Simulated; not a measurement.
# One crystal, many levels of theory: PtSSe/PtSSe (1T multilayer), part 2 of 2

Wanted: a ladder of band gaps for PtSSe/PtSSe (1T multilayer), from density functionals to G0W0.

Density functionals, hybrids and G0W0, plane waves, PAW. Known limits of the many-body steps: finite bands, screening cutoff and k mesh; no spin-orbit coupling in G0W0; no spin polarisation; screening cutoff under 40 eV in some runs.

So far. Step 4 (HSE06 on the 6×6×1 mesh): Over mesh and listed points the gap is 0.771 eV, from k = (0.067, 0.067, 0.000) to k = (0.333, 0.333, 0.000). The least direct gap found is 1.390 eV, at k = (0.100, 0.100, 0.000). On the 6×6×1 mesh alone the same run gives 0.931 eV, so that mesh misses an edge of HSE06: 0.931 − 0.771 = +0.160 eV. HSE06 against LDA: 0.771 − 0.241 = +0.530 eV. The runs also differ in occupations, so how much of this comes from the functional alone is not known.

In doubt: masses and optical values from hybrid runs of this build are listed as unsure (step 6), which bears on the screening that GW takes from such a start.

## Step 6: G0W0@HSE06, 6×6×1 mesh, 235 empty bands, screening to 39 eV, PAW set soft_1 files

This step: G0W0 on HSE06, plane waves, PAW; PAW set soft_1.

File input.yaml:

```yaml
crystal:
  lattice:
    - [3.6212747988, 0.0, 0.0]
    - [-1.8106373994, 3.1361159698, 0.0]
    - [0.0, 0.0, 37.5]
  atoms:
    - { symbol: Pt, position: [0.0, 0.0, 0.4401259127] }
    - { symbol: S, position: [0.3333333333, 0.6666666667, 0.4712004562] }
    - { symbol: Se, position: [0.6666666667, 0.3333333333, 0.4048897568] }
    - { symbol: Pt, position: [0.0, 0.0, 0.5635511415] }
    - { symbol: S, position: [0.3333333333, 0.6666666667, 0.5951102432] }
    - { symbol: Se, position: [0.6666666667, 0.3333333333, 0.5292651215] }
  periodic: [true, true, false]
kpoints:
  mp_grid: { grid: [6, 6, 1] }
hamiltonian:
  xc: hse06
  pseudopotentials: { kind: paw, paw: { folder: soft_1 } }
scf:
  occupations: { method: fixed }
gw:
  n_empty_bands: 235
  ecut_chi: 39
  qp_bands: [v2, c2]
  qp_kpoints: band_edges
  screening: { model: contour_deformation }
```

Run with:

```bash
dft run input.yaml --threads 4 --pin off --max-ram 17510MiB --backend cpu --events-out ev --progress --plain --runs-dir out
```

Numbers of over 12 decimals in the logs are rounded to 6 here.

The program printed:

```text
[...]
Crystal: 6 atoms, lattice volume = 425.878 Å³
Basis set: ecut = 420 eV, 8225 PW (Γ)
Bands: 48, of which v1, the nominal top of the filled ones, is band 40 counted from 1 (39 counted from 0)
Symmetry: 6 space group operations
[...]
k-points: 7 of 36 (time reversal used)
[...]
1    41     -3.9983   -16.3930    -2.3241   -19.4901  0.7659    -3.2086    -3.2253  root
     1    42     -3.5565   -16.2265    -2.5168   -19.5469  0.7572    -2.7319    -2.7530  root
[...]
6    39     -7.7818   -23.6596     3.1058   -21.1843  0.7429    -7.1618    -7.1512  root
     6    40     -7.4123   -24.0837     3.2962   -21.4207  0.7342    -6.7904    -6.7790  root
     6    41     -4.6413   -16.5640    -2.5988   -19.9201  0.7650    -3.8687    -3.8840  root
     6    42     -3.9865   -17.1128    -2.7137   -20.6413  0.7623    -3.1520    -3.1717  root
[key lines of the parts left out:]
Free energy (F): -37802.058570 eV
Fermi energy:    -5.572699 eV
```

The job ended after 8 min (4 threads of Arm Neoverse V2, shared host; peak memory 12 GiB).

This step gave:

* bands summed: 275
* plane waves in the screening matrix: 213
* G0W0 gap over the corrected points: 1.295 eV
* k of the valence top: 0, 0, 0
* k of the conduction bottom: 0.3333, 0.3333, 0
* starting gap on the mesh: 0.9314 eV
* Z at the valence top: 0.7684
* Z at the conduction bottom: 0.7650
* least direct G0W0 gap over the corrected points: 2.087 eV

Over 6 of 7 irreducible mesh points the G0W0 gap is 1.295 eV, from k = Γ to k = (0.333, 0.333, 0.000). The HSE06 gap of this run on the mesh is 0.931 eV. The two states that bound the G0W0 gap lie that far apart at the start, so the correction of the gap is 1.295 − 0.931 = +0.364 eV. G0W0@HSE06 against G0W0@LDA with 546 bands: 1.295 − 1.042 = +0.253 eV. The runs also differ in empty bands (506 and 235) and screening cutoff (eV) (65.0 and 39), so how much of this comes from the start alone is not known. The program's warnings for this run: metallic iterate.

## Step 7: Gap and time by level

Each gap is the least one over the points named; times are wall times on shared hosts, not benchmarks. A G0W0 time includes the run's own self-consistent start. Runs with listed points see these and the mesh alone, so an edge that moves elsewhere is missed. Rows marked * are further runs, not shown as steps, whose inputs differ from the G0W0 step on the same start in the columns given; solver thresholds can differ too.

```
     level   mesh       files, cutoff  bands summed, screening                          points  gap (eV)            valence top      conduction bottom  least direct gap (eV)     time
       LDA  6×6×1  soft_1 PAW, 420 eV                        -                   mesh and path     0.241  (0.067, 0.067, 0.000)  (0.333, 0.333, 0.000)                  0.845     12 s
   LDA+SOC  6×6×1  soft_1 PAW, 420 eV                        -          mesh and listed points     0.218  (0.067, 0.067, 0.000)  (0.333, 0.333, 0.000)                  0.775     51 s
     HSE06  6×6×1  soft_1 PAW, 420 eV                        -          mesh and listed points     0.771  (0.067, 0.067, 0.000)  (0.333, 0.333, 0.000)                  1.390  3.1 min
 G0W0@LDA*  6×6×1  soft_1 PAW, 420 eV               248, 36 eV  6 of 7 irreducible mesh points     0.987                      Γ  (0.333, 0.333, 0.000)                  1.738    2 min
  G0W0@LDA  6×6×1  soft_1 PAW, 420 eV               546, 65 eV  6 of 7 irreducible mesh points     1.042                      Γ  (0.333, 0.333, 0.000)                  1.768   11 min
G0W0@HSE06  6×6×1  soft_1 PAW, 420 eV               275, 39 eV  6 of 7 irreducible mesh points     1.295                      Γ  (0.333, 0.333, 0.000)                  2.087    8 min
```

## Step 8: Outcome

| Quantity | Value |
| --- | --- |
| LDA, over mesh and path | 0.241 eV |
| LDA+SOC, over mesh and listed points | 0.218 eV |
| HSE06, over mesh and listed points | 0.771 eV |
| G0W0@LDA (546 bands, 6×6×1), over 6 of 7 irreducible mesh points | 1.042 eV |
| G0W0@HSE06, over 6 of 7 irreducible mesh points | 1.295 eV |
| known limits | finite bands, screening cutoff and k mesh; no spin-orbit coupling in G0W0; no spin polarisation; screening cutoff under 40 eV in some runs |

**Reading.** The rows run from 0.218 eV (LDA+SOC) to 1.295 eV (G0W0@HSE06). They differ in bands and screening cutoff of G0W0 and the points over which the gap was sought as well as in level, so only pairs that share these are like for like. LDA+SOC against LDA: 0.218 − 0.241 = −0.023 eV, with the same mesh, set of files (read in its fully relativistic form for the spin-orbit run) and cutoff, and both edges at the same k points. The spin-orbit run sees mesh and listed points alone, so its gap is an upper bound: the coupling can move an edge off these points, the more so as this crystal has no centre of inversion, and the change over the zone, its sign included where it is small, is not known. G0W0@LDA (546 bands, 6×6×1) moves the gap of its own start on the mesh by 1.042 − 0.499 = +0.543 eV, between the same two levels. Over mesh and path, LDA puts the valence top at k = (0.067, 0.067, 0.000), where no G0W0 correction was computed. The G0W0 gap over the whole zone is therefore not known from this run; at its settings it can only be equal to or under the 1.042 eV found, and no correction is carried over from another point. For the start itself the gap is 0.241 eV over mesh and path and 0.499 eV on the mesh of the G0W0 run, in runs that differ in occupations. G0W0@HSE06 moves the gap of its own start on the mesh by 1.295 − 0.931 = +0.364 eV, between the same two levels. Over mesh and listed points, HSE06 puts the valence top at k = (0.067, 0.067, 0.000), where no G0W0 correction was computed. The G0W0 gap over the whole zone is therefore not known from this run; at its settings it can only be equal to or under the 1.295 eV found, and no correction is carried over from another point. For the start itself the gap is 0.771 eV over mesh and listed points and 0.931 eV on the mesh of the G0W0 run. What spin-orbit coupling does to the G0W0 levels was not computed, so no sum with the G0W0 gap is formed. For G0W0@LDA: from 248 bands and 36 eV to 546 bands and 65 eV the gap moves by 1.042 − 0.987 = +0.055 eV; bands and screening cutoff rise together, so their parts are not told apart. Two runs can't test a law of convergence, so the limit is not known. The other G0W0 rows are shown at one basis each (275 bands), so their distance from the limit is not known here. For G0W0@LDA (546 bands, 6×6×1): the program's warnings for this run: metallic iterate. For G0W0@HSE06: the program's warnings for this run: metallic iterate. For the further run with 248 bands on the 6×6×1 mesh, the program warns: metallic iterate. The G0W0 runs are scalar-relativistic. The runs have no spin polarisation, and the cell holds Pt; whether a magnetic state lies lower is not shown here. Where d states form a band edge, one-shot GW is known to depend on its start; the orbital character of the edges was not analysed here. No pair of G0W0 runs that differ in the mesh alone is shown (6×6×1 is a supercell whose nearest images lie 22 Å apart), so the error from the mesh is not known here. G0W0 is shown with one set of atomic data (soft_1 PAW), so the error from the files is not known here. A screening cutoff under 40 eV is crude: G0W0@HSE06 with 275 bands at 39 eV and G0W0@LDA with 248 bands at 36 eV.

[Paths, hosts, dates, memory and timing lines, banners, echoed tables and standing remarks are left out of the program output.]

[Logs are printed without paths, hosts, clocks, repeated set-up lines and the standing remarks that a program may print on its own settings, such as how far it seeks lower states.]

[Runs of the session that timed out or met a known fault of the program may be left out.]

[Cells called generated may have been cut or substituted from an entry of the Crystallography Open Database or the Materials Project.]

[Hosts, paths, dates, database ids (printed as entryN), source tags and the programs' standing remarks are cut or masked in the printed files.]
